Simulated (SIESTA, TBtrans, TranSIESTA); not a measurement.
# CO in line between two Si chains (relaxed at zero bias, lead layers held): electron transport, part 2 of 5

How does CO in line between two Si chains (relaxed at zero bias, lead layers held) carry current as the voltage rises? The current runs along the third cell vector; the first and last atoms are layers of the leads.

SIESTA 5.4.2, TranSIESTA 5.4.2 and TBtrans 5.4.2; PBEsol, numerical atomic orbitals (DZP), PseudoDojo norm-conserving files converted to PSML; Green functions with half-infinite leads (the session's first sound run).

So far. Step 2 (Relaxation with the leads held): The path lists 15 of the run's 16 geometries; the energy of the last one is missing from the table. From the first geometry to the last the energy changes by -0.668 eV. Step 3 (The electrode): SIESTA lists orbital radii in bohr. The longest on the lead's atoms, 6.82 bohr, is 3.61 Å, so two such orbitals overlap up to 7.21 Å; the nearest atoms of layers two apart are 11.00 Å apart.

## Step 4: The junction at zero bias, case first run

This step: PBEsol, numerical atomic orbitals (DZP), PseudoDojo norm-conserving files converted to PSML; open system by non-equilibrium Green functions (TranSIESTA 5.4.2).

System of this step: CO in line between two Si chains as built, then relaxed. The cell holds 14 atoms: 12 Si, 1 C and 1 O. Its edges and angles: a = 9.000 Å, b = 9.000 Å, c = 28.613 Å, α = 90.0°, β = 90.0°, γ = 90.0°. Regions: left electrode layer, 4 atoms (4 Si); scattering region, 6 atoms (4 Si, 1 C and 1 O); right electrode layer, 4 atoms (4 Si). Vacuum lies along a and b. The structure's axis is c.

Now the junction itself. A periodic cycle gives a start, then the density is found from Green functions with open boundaries, summed on a complex contour that starts below the deepest valence shell.

The input, DEV.fdf:

```
SystemLabel DEV
NumberOfAtoms 14
NumberOfSpecies 3
%block ChemicalSpeciesLabel
  1 14 Si
  2 6 C
  3 8 O
%endblock ChemicalSpeciesLabel
LatticeConstant 1.0 Ang
%block LatticeVectors
  9.000000 0.000000 0.000000
  0.000000 9.000000 0.000000
  0.000000 0.000000 28.612900
%endblock LatticeVectors
AtomicCoordinatesFormat Ang
%block AtomicCoordinatesAndAtomicSpecies
  4.500000 4.500000 1.100000 1
  4.500000 4.500000 3.300000 1
  4.500000 4.500000 5.500000 1
  4.500000 4.500000 7.700000 1
  4.500000 4.500000 9.790462 1
  4.500000 4.500000 11.898989 1
  4.500000 4.500000 13.531720 2
  4.500000 4.500000 14.783040 3
  4.500000 4.500000 16.473397 1
  4.500000 4.500000 18.746381 1
  4.500000 4.500000 20.912900 1
  4.500000 4.500000 23.112900 1
  4.500000 4.500000 25.312900 1
  4.500000 4.500000 27.512900 1
%endblock AtomicCoordinatesAndAtomicSpecies
XC.Functional GGA
XC.Authors PBEsol
PAO.BasisSize DZP
PAO.EnergyShift 0.01 Ry
PAO.SplitNorm 0.15
Mesh.Cutoff 300 Ry
ElectronicTemperature 300 K
Spin non-polarized
MaxSCFIterations 200
SCF.MustConverge true
SCF.DM.Tolerance 0.002
SCF.H.Tolerance 0.03 eV
TS.SCF.DM.Tolerance 0.0001
TS.SCF.H.Tolerance 2.205e-04 Ry
SCF.Mixer.Method Pulay
SCF.Mixer.Weight 0.1
SCF.Mixer.History 10
WriteMullikenPop 1
%block kgrid.MonkhorstPack
  1 0 0 0.0
  0 1 0 0.0
  0 0 6 0.0
%endblock kgrid.MonkhorstPack
%block TS.Elecs
  Left
  Right
%endblock TS.Elecs
%block TS.Elec.Left
  HS ELEC.TSHS
  DM-init bulk
  chemical-potential Left
  semi-inf-direction -A3
  electrode-position 1
  bulk true
  Eta 0.0001 eV
  Out-of-core true
  tbt.Out-of-core false
%endblock TS.Elec.Left
%block TS.Elec.Right
  HS ELEC.TSHS
  DM-init bulk
  chemical-potential Right
  semi-inf-direction +A3
  electrode-position end -1
  bulk true
  Eta 0.0001 eV
  Out-of-core true
  tbt.Out-of-core false
%endblock TS.Elec.Right
%block TS.ChemPots
  Left
  Right
%endblock TS.ChemPots
%block TS.ChemPot.Left
  mu V/2
  contour.eq
    begin
      C-Left
      T-Left
    end
%endblock TS.ChemPot.Left
%block TS.Contour.C-Left
  part circle
  from -40.0 eV + V/2 to -10 kT + V/2
  points 25
  method g-legendre
%endblock TS.Contour.C-Left
%block TS.Contour.T-Left
  part tail
  from prev to inf
  points 10
  method g-fermi
%endblock TS.Contour.T-Left
%block TS.ChemPot.Right
  mu -V/2
  contour.eq
    begin
      C-Right
      T-Right
    end
%endblock TS.ChemPot.Right
%block TS.Contour.C-Right
  part circle
  from -40.0 eV - V/2 to -10 kT - V/2
  points 25
  method g-legendre
%endblock TS.Contour.C-Right
%block TS.Contour.T-Right
  part tail
  from prev to inf
  points 10
  method g-fermi
%endblock TS.Contour.T-Right
TS.Elecs.Neglect.Principal true
TS.Contours.Eq.Pole 2.5 eV
%block TS.Contours.nEq
  neq
%endblock TS.Contours.nEq
%block TS.Contour.nEq.neq
  part line
  from -|V|/2 - 5 kT to |V|/2 + 5 kT
  delta 0.02 eV
  method mid-rule
%endblock TS.Contour.nEq.neq
SaveElectrostaticPotential true
DM.UseSaveDM true
SolutionMethod transiesta
TS.Voltage 0 eV
TS.SCF.dQ.Converge false
TS.Contours.nEq.Eta 0.005 eV
```

Started as:

```
> OMP_NUM_THREADS=1 mpirun -n 4 siesta DEV.fdf > main.scf0.out
```

The program printed:

```text
[set-up: chosen lines alone; mixer, timer, moment and ruler lines and repeats of a warning are left out throughout]
                           *  WELCOME TO SIESTA  *
reinit: Reading from file DEV.fdf
reinit: System Label: DEV
# WARNING: This information might be incomplete!
siesta: System type = chain
initatomlists: Number of atoms, orbitals, and projectors:     14   182   237
redata: Spin configuration                          = none
redata: Mesh Cutoff                                 =   300.0000 Ry
redata: Max. number of SCF Iter                     =      200
Total number of electrons:    58.000000
siesta: k-grid: Number of k-points = 4
ts: Voltage                                         =    0.0000 Volts
ts: Electronic temperature                          =  300.000000 K
ts: Solution method                                 =    BTD
ts:           >> Electrodes <<
ts: >> Left
ts:   Semi-infinite direction for electrode         = negative wrt. E3
ts:   Chemical shift                                =    0.000000 eV
ts:   Electronic temperature                        =  300.000000 K
ts:   Bulk H, S in electrode region                 =    T
ts: >> Right
ts:   Semi-infinite direction for electrode         = positive wrt. E3
ts:   Chemical shift                                =    0.000000 eV
ts:   Electronic temperature                        =  300.000000 K
ts:   Bulk H, S in electrode region                 =    T
ts:            >> Residual contour <<
ts:    Number of poles                              =   16
ts:          >> Equilibrium contour <<
 Left principal cell is perfect!
 Right principal cell is perfect!
Attempting to read DM, EDM from TSDE file... Failed...
Attempting to read DM from file... Failed...
transiesta: Initialization run using siesta
InitMesh: MESH = 96 x 96 x 300 = 2764800
InitMesh: Mesh cutoff (required, used) =   300.000   303.823 Ry
[...]
iscf     Eharris(eV)        E_KS(eV)     FreeEng(eV)     dDmax    Ef(eV) dHmax(eV)
   scf:    1    -1949.431502    -1955.909237    -1955.952883  1.715740 -4.710724  5.928697
   scf:    2    -1957.465145    -1957.618815    -1957.652231  0.087838 -4.717078  2.610398
   scf:    3    -1957.743805    -1958.159561    -1958.187337  0.028616 -4.722543  1.621254
   scf:    4    -1958.632594    -1958.499007    -1958.523911  0.033098 -4.727665  0.936660
   scf:    5    -1958.584024    -1958.549746    -1958.573560  0.010248 -4.742156  0.748393
   scf:    6    -1958.599598    -1958.583035    -1958.605642  0.009651 -4.740104  0.564934
   scf:    7    -1958.623927    -1958.606050    -1958.627895  0.012614 -4.755443  0.305019
   scf:    8    -1958.623465    -1958.615843    -1958.637494  0.010727 -4.769502  0.091145
   scf:    9    -1958.618851    -1958.617558    -1958.639215  0.003651 -4.775802  0.049424
   scf:   10    -1958.618366    -1958.618057    -1958.639732  0.001526 -4.781721  0.038010
   scf:   11    -1958.618492    -1958.618290    -1958.639869  0.000876 -4.785813  0.028540
SCF Convergence by DM+H criterion
max |DM_out - DM_in|         :     0.0008762341
max |H_out - H_in|      (eV) :     0.0285398807
SCF cycle converged after 11 iterations
[...]
*  WELCOME TO TRANSIESTA  *
[...]
transiesta: Initializing bulk DM in electrodes.
[...]
transiesta: Charge distribution, target =     58.00000
Total charge                  [Q]  :     58.07127
Device                        [D]  :     24.51126
Left                          [E1] :    14.64289
Left                 / device [C1] :     1.55901
Right                         [E2] :    14.64289
Right                / device [C2] :     1.35811
Other                         [O]  :      1.35711
Excess charge                [dQ]  :  7.12718E-02
ts-q:         D        E1        C1        E2        C2         dQ
ts-q:    24.610    14.643     1.520    14.643     1.345  0.118E+00
[...]
iscf     Eharris(eV)        E_KS(eV)     FreeEng(eV)     dDmax    Ef(eV) dHmax(eV)
ts-scf:    1    -2405.444015    -2404.605489    -2404.605489  0.190240 -4.785813  3.123061
ts-q:    24.590    14.643     1.350    14.643     1.451  0.340E-01
ts-scf:    2    -2398.466061    -2402.722164    -2402.722164  0.204420 -4.785813  3.262247
ts-q:    24.554    14.643     1.439    14.643     1.357 -0.632E-02
ts-scf:    3    -2403.039966    -2403.358956    -2403.358956  0.103046 -4.785813  0.303886
ts-q:    24.614    14.643     1.430    14.643     1.377  0.640E-01
ts-scf:    4    -2404.175517    -2403.773742    -2403.773742  0.019278 -4.785813  0.327940
ts-q:    24.571    14.643     1.421    14.643     1.372  0.655E-02
ts-scf:    5    -2402.863550    -2403.324364    -2403.324364  0.010725 -4.785813  0.163500
ts-q:    24.578    14.643     1.422    14.643     1.370  0.129E-01
ts-scf:    6    -2403.340389    -2403.332284    -2403.332284  0.002854 -4.785813  0.104560
ts-q:    24.575    14.643     1.428    14.643     1.369  0.149E-01
ts-scf:    7    -2403.401477    -2403.366925    -2403.366925  0.007719 -4.785813  0.061050
ts-q:    24.563    14.643     1.430    14.643     1.363 -0.414E-03
ts-scf:    8    -2403.060307    -2403.214881    -2403.214881  0.008621 -4.785813  0.095799
ts-q:    24.591    14.643     1.445    14.643     1.368  0.471E-01
ts-scf:    9    -2404.143896    -2403.680454    -2403.680454  0.018044 -4.785813  0.284841
ts-q:    24.547    14.643     1.422    14.643     1.360 -0.289E-01
ts-scf:   10    -2402.157650    -2402.931875    -2402.931875  0.028448 -4.785813  0.325229
ts-q:    24.574    14.643     1.436    14.643     1.365  0.179E-01
ts-scf:   11    -2403.874435    -2403.403707    -2403.403707  0.018126 -4.785813  0.086904
ts-q:    24.572    14.643     1.433    14.643     1.367  0.153E-01
ts-scf:   12    -2403.339470    -2403.371945    -2403.371945  0.003640 -4.785813  0.037895
ts-q:    24.570    14.643     1.433    14.643     1.365  0.115E-01
ts-scf:   13    -2403.303439    -2403.337926    -2403.337926  0.001449 -4.785813  0.001001
ts-q:    24.570    14.643     1.433    14.643     1.365  0.115E-01
ts-scf:   14    -2403.336595    -2403.337262    -2403.337262  0.000058 -4.785813  0.000315
SCF Convergence by DM+H criterion
max |DM_out - DM_in|         :     0.0000584871
max |H_out - H_in|      (eV) :     0.0003148368
     Q(TS) - Q(dev)          :     0.0115256122
SCF cycle converged after 14 iterations
[...]
siesta: E_KS(eV) =            -1959.3786
[...]
Max    1.044475    constrained
[...]
Max    0.698924    constrained
[...]
transiesta: Charge distribution, target =     58.00000
Total charge                  [Q]  :     58.01153
Device                        [D]  :     24.57014
Left                          [E1] :    14.64289
Left                 / device [C1] :     1.43335
Right                         [E2] :    14.64289
Right                / device [C2] :     1.36514
Other                         [O]  :      1.35711
Excess charge                [dQ]  :  1.15256E-02
[...]
siesta: Final energy (eV):
siesta:  Band Struct. =    -580.138670
siesta:       Kinetic =     886.996624
siesta:       Hartree =    1745.139976
siesta:         Edftu =       0.000000
siesta:       Eso     =       0.000000
siesta:    Ext. field =       0.000000
siesta:         Exch. =    -573.315530
siesta:         Corr. =     -70.904652
siesta:     Bulk bias =       0.000000
siesta:   Exch.-corr. =    -644.220183
siesta:  Ion-electron =   -4278.147170
siesta:       Ion-ion =     330.852180
siesta:       Ekinion =       0.000000
siesta: D3 dispersion =       0.000000
siesta:         Total =   -1959.378573
ts:         E-dN  =       0.000000
ts:     Band Stru =    -315.807956
ts:       Kinetic =     582.614671
ts:      Ion-elec =   -4417.723905
ts:         Total =   -2403.337262
siesta:         Fermi =      -4.785813
siesta: Atomic forces (eV/Ang):
siesta:      1    0.000000   -0.000000   -0.015932
siesta:      2   -0.000000    0.000000   -0.030932
siesta:      3   -0.000000   -0.000000   -0.143702
siesta:      4   -0.000000    0.000000   -0.018439
siesta:      5    0.000000   -0.000000   -0.698924
siesta:      6   -0.000000   -0.000000   -0.125216
siesta:      7   -0.000000    0.000000   -0.160809
siesta:      8    0.000000    0.000000    0.209711
siesta:      9    0.000000   -0.000000    0.077284
siesta:     10   -0.000000    0.000000   -0.183199
siesta:     11    0.000000   -0.000000    1.044475
siesta:     12   -0.000000    0.000000    0.053014
siesta:     13    0.000000   -0.000000    0.002708
siesta:     14   -0.000000    0.000000   -0.007341
siesta: ----------------------------------------
siesta:    Tot   -0.000000    0.000000    0.002698
[...]
WARNING: BASIS_ENTHALPY and BASIS_HARRIS_ENTHALPY files are deprecated. They will be removed in future releases.
[...]
Mulliken Atomic Populations:
Atom #   charge [q] valence [e]  Species
     1    -0.000000    4.000000  Si
     2     0.000001    3.999999  Si
     3     0.001617    3.998383  Si
     4    -0.039740    4.039740  Si
     5    -0.015082    4.015082  Si
     6    -0.215687    4.215687  Si
     7     0.004208    3.995792  C
     8     0.223442    5.776558  O
     9     0.088199    3.911801  Si
    10    -0.054467    4.054467  Si
    11    -0.004354    4.004354  Si
    12     0.000339    3.999661  Si
    13    -0.000000    4.000000  Si
    14     0.000000    4.000000  Si
--------------------
 Total    -0.011526
[...]
dhscf: Vacuum level (max, mean) =   -0.000446   -0.118963 eV
[...]
Job completed
Job completed
```

Run time: 18 s. Hardware: 4 MPI ranks of Arm Neoverse V2, shared host; peak memory 1.1 GiB.

Numbers from this step:

- orbitals: 182
- excess charge of the open region: 0.0115 e

The open region is not held to a fixed charge; it ends 0.011 electron over neutrality, which is small.

## Step 5: Transmission at zero bias, case first run

This step: PBEsol, numerical atomic orbitals (DZP), PseudoDojo norm-conserving files converted to PSML; open system by non-equilibrium Green functions (TBtrans 5.4.2).

With the Hamiltonian fixed, the transmission follows on an energy grid along the real axis; no further self-consistency is needed.

The input, TBT.fdf:

```
TS.Voltage 0 eV
%block TBT.k
  1 0 0 0.0
  0 1 0 0.0
  0 0 1 0.0
%endblock TBT.k
%block TBT.Contour.line
  from -2.0125 eV to 2.0125 eV
  delta 0.025 eV
  method mid-rule
%endblock TBT.Contour.line
TBT.T.Bulk true
TBT.DOS.Gf true
TBT.T.Eig 3
TBT.Elecs.Eta 0.0001 eV
TBT.DOS.A true
TBT.Current.Orb true
%include DEV.fdf
```

Started as:

```
> OMP_NUM_THREADS=1 mpirun -n 4 tbtrans TBT.fdf > main.tbt0.out
```

The program printed:

```text
[set-up: chosen lines alone; mixer, timer, moment and ruler lines and repeats of a warning are left out throughout]
                           *  WELCOME TO TBtrans  *
reinit: Reading from file TBT.fdf
reinit: System Label: DEV
tbt: Number of transport k-points = 1
tbt: Electronic temperature (reference)             =  300.0000 K
tbt: No applied bias
tbt:           >> Electrodes <<
tbt: >> Left
tbt:   Chemical shift                               =    0.000000 eV
tbt:   Electronic temperature                       =  300.000000 K
tbt:   Electrode self-energy imaginary Eta          =  0.1000E-03 eV
tbt: >> Right
tbt:   Chemical shift                               =    0.000000 eV
tbt:   Electronic temperature                       =  300.000000 K
tbt:   Electrode self-energy imaginary Eta          =  0.1000E-03 eV
ts:              >> TBtrans contour <<
 Left principal cell is perfect!
 Right principal cell is perfect!
Region (6): [A]-device
  [ 5 -- 10 ]
  [ 1 -- 4 ]
  [ 5 -- 9 ]
  [ 11 -- 14 ]
  [ 6 -- 10 ]
Region (2): [TRI] device region
tbt: [memory] sum of electrode and sparse: 832.188 kB
tbt: Estimated file size of DEV.TBT.nc: 3.605 MB
[...]
Currents (ensure entire Fermi function window):
Left -> Right, V [V] / I [A]:  0.00000     V /  0.00000     A
Left -> Right, V [V] / P [W]:  0.00000     V /  0.00000     W
```

It took 1.2 s on 4 MPI ranks; peak memory 0.18 GiB.

Numbers from this step:

```yaml
transmission_at_the_fermi_level: 1.506
open_channels_of_the_lead: 2.999
conductance: 1.506 G₀
thermopower: -0.02815 μV/K
```

One spin; set to 0 where a lead has no channel. Transmission against energy, zero at the Fermi level:

energy (eV), transmission and a bar:
```
   -2.000       0.00 
   -1.900       0.00 
   -1.800       0.00 
   -1.700       0.00 
   -1.600       0.00 
   -1.500       0.00 
   -1.400       0.00 
   -1.300       0.10 ##
   -1.200       0.35 #######
   -1.100       0.58 ###########
   -1.000       0.78 ################
   -0.900       0.98 ####################
   -0.800       1.15 #######################
   -0.700       1.27 #########################
   -0.600       1.35 ###########################
   -0.500       1.41 ############################
   -0.400       1.45 #############################
   -0.300       1.48 #############################
   -0.200       1.49 ##############################
   -0.100       1.50 ##############################
    0.000       1.51 ##############################
    0.100       1.50 ##############################
    0.200       1.50 ##############################
    0.300       1.48 ##############################
    0.400       1.47 #############################
    0.500       1.44 #############################
    0.600       1.42 ############################
    0.700       1.39 ############################
    0.800       1.36 ###########################
    0.900       1.33 ###########################
    1.000       1.30 ##########################
    1.100       1.27 #########################
    1.200       1.24 #########################
    1.300       1.21 ########################
    1.400       1.18 #######################
    1.500       1.15 #######################
    1.600       1.12 ######################
    1.700       1.09 ######################
    1.800       1.06 #####################
    1.900       1.04 #####################
    2.000       1.01 ####################
```

Mulliken DOS an atom, one spin over height of the atomic layer and energy from the Fermi level.

log10 of the mean of each cell in states/eV. Values, 12 rows by 6 columns:
```
-0.6 -0.5 -0.8 -1.2 -0.5 -0.7
-0.6 -0.6 -0.8 -1.2 -0.4 -0.8
-0.5 -0.6 -0.8 -1.1 -0.4 -0.8
-0.5 -0.6 -0.8 -1.1 -0.3 -0.7
-0.4 -0.6 -0.8 -1.1 -0.3 -0.6
-0.4 -0.6 -0.7 -1.1 -0.3 -0.4
-0.4 -0.6 -0.7 -1.1 -0.3 -0.3
-0.4 -0.6 -0.6 -1.1 -0.2 -0.2
-0.6 -0.6 -0.5 -1.1 -0.2 -0.2
-1.1 -0.6 -0.7 -1.3 -0.6 -0.3
-0.9 -0.7 -1.0 -1.6 -1.5 -2.1
-4.1 -4.2 -4.6 -5.2 -4.8 -4.3
```
Columns: height of the atomic layer (Å) from 9.79 to 18.7 (not evenly spaced); rows upwards: energy from the Fermi level (eV) from -2 to 2.

One spin. Open channels of the lead against energy, zero at the Fermi level:

```csv
energy (eV),open channels of the lead
-1.400,1.2e-7
-1.300,2.00
-1.200,2.00
-1.100,2.00
-1.000,2.00
-0.900,3.00
-0.800,3.00
-0.700,3.00
-0.600,3.00
-0.500,3.00
-0.400,3.00
-0.300,3.00
-0.200,3.00
-0.100,3.00
0.000,3.00
0.100,3.00
0.200,3.00
0.300,3.00
0.400,3.00
0.500,3.00
0.600,3.00
0.700,3.00
0.800,3.00
0.900,3.00
1.000,3.00
1.100,3.00
1.200,3.00
1.300,3.00
1.400,3.00
1.500,3.00
1.600,3.00
1.700,3.00
1.800,3.00
1.900,3.00
2.000,3.00
```

The density of states, device has structure finer than the step of the table below, so its rows give means over 0.2 eV, whole bins alone (the curve runs from -2 to 2 eV). Peaks (eV: height): -1.55: 4.24, -0.82: 2.32.

One spin; device region. Table of density of states, device by energy, zero at the Fermi level; means over each step:

```csv
energy (eV),"density of states, device (states/eV)"
-1.8,2.6e-4
-1.6,0.535
-1.4,0.108
-1.2,1.36
-1.0,1.89
-0.8,2.31
-0.6,2.24
-0.4,2.13
-0.2,2.02
0.0,1.91
0.2,1.81
0.4,1.71
0.6,1.62
0.8,1.53
1.0,1.46
1.2,1.40
1.4,1.35
1.6,1.30
1.8,1.27
```

Table of eigenchannel transmission by energy, zero at the Fermi level:

```csv
energy (eV),channel 1,channel 2,channel 3
-1.400,2.2e-8,2.2e-8,2.6e-10
-1.300,0.0486,0.0486,6.1e-10
-1.200,0.175,0.175,2.1e-9
-1.100,0.289,0.289,1.7e-8
-1.000,0.392,0.392,8.5e-7
-0.900,0.481,0.481,0.0220
-0.800,0.553,0.553,0.0424
-0.700,0.608,0.608,0.0504
-0.600,0.647,0.647,0.0549
-0.500,0.674,0.674,0.0581
-0.400,0.693,0.693,0.0607
-0.300,0.706,0.706,0.0629
-0.200,0.714,0.714,0.0650
-0.100,0.718,0.718,0.0670
0.000,0.719,0.719,0.0691
0.100,0.717,0.717,0.0711
0.200,0.712,0.712,0.0731
0.300,0.704,0.704,0.0752
0.400,0.694,0.694,0.0772
0.500,0.683,0.683,0.0793
0.600,0.669,0.669,0.0814
0.700,0.655,0.655,0.0835
0.800,0.639,0.639,0.0855
0.900,0.623,0.623,0.0874
1.000,0.607,0.607,0.0893
1.100,0.590,0.590,0.0910
1.200,0.574,0.574,0.0926
1.300,0.558,0.558,0.0940
1.400,0.542,0.542,0.0951
1.500,0.527,0.527,0.0961
1.600,0.512,0.512,0.0968
1.700,0.497,0.497,0.0972
1.800,0.483,0.483,0.0974
1.900,0.470,0.470,0.0973
2.000,0.457,0.457,0.0970
```

The conductance is 1.51 G0. The largest eigenchannels at the Fermi level pass 0.72, 0.72 and 0.069. By hand: With G0 = 2e²/h = 77.48 µS, G = 1.51 × 77.48 µS = 117 µS, a resistance of 8.57 kΩ. The shot noise follows from the channels: F = ΣT(1 − T)/ΣT = 0.469 / 1.51 = 0.31.

(Part 2 of 5 ends here.)

[Logs are printed without paths, hosts, clocks, repeated set-up lines and the standing remarks that a program may print on its own settings, such as how far it seeks lower states.]

[Hosts, paths, dates, database ids (printed as entryN), source tags and the programs' standing remarks are cut or masked in the printed files.]

[The hand estimate by Mott's formula is printed only where it lies within 25 % of the full integral.]
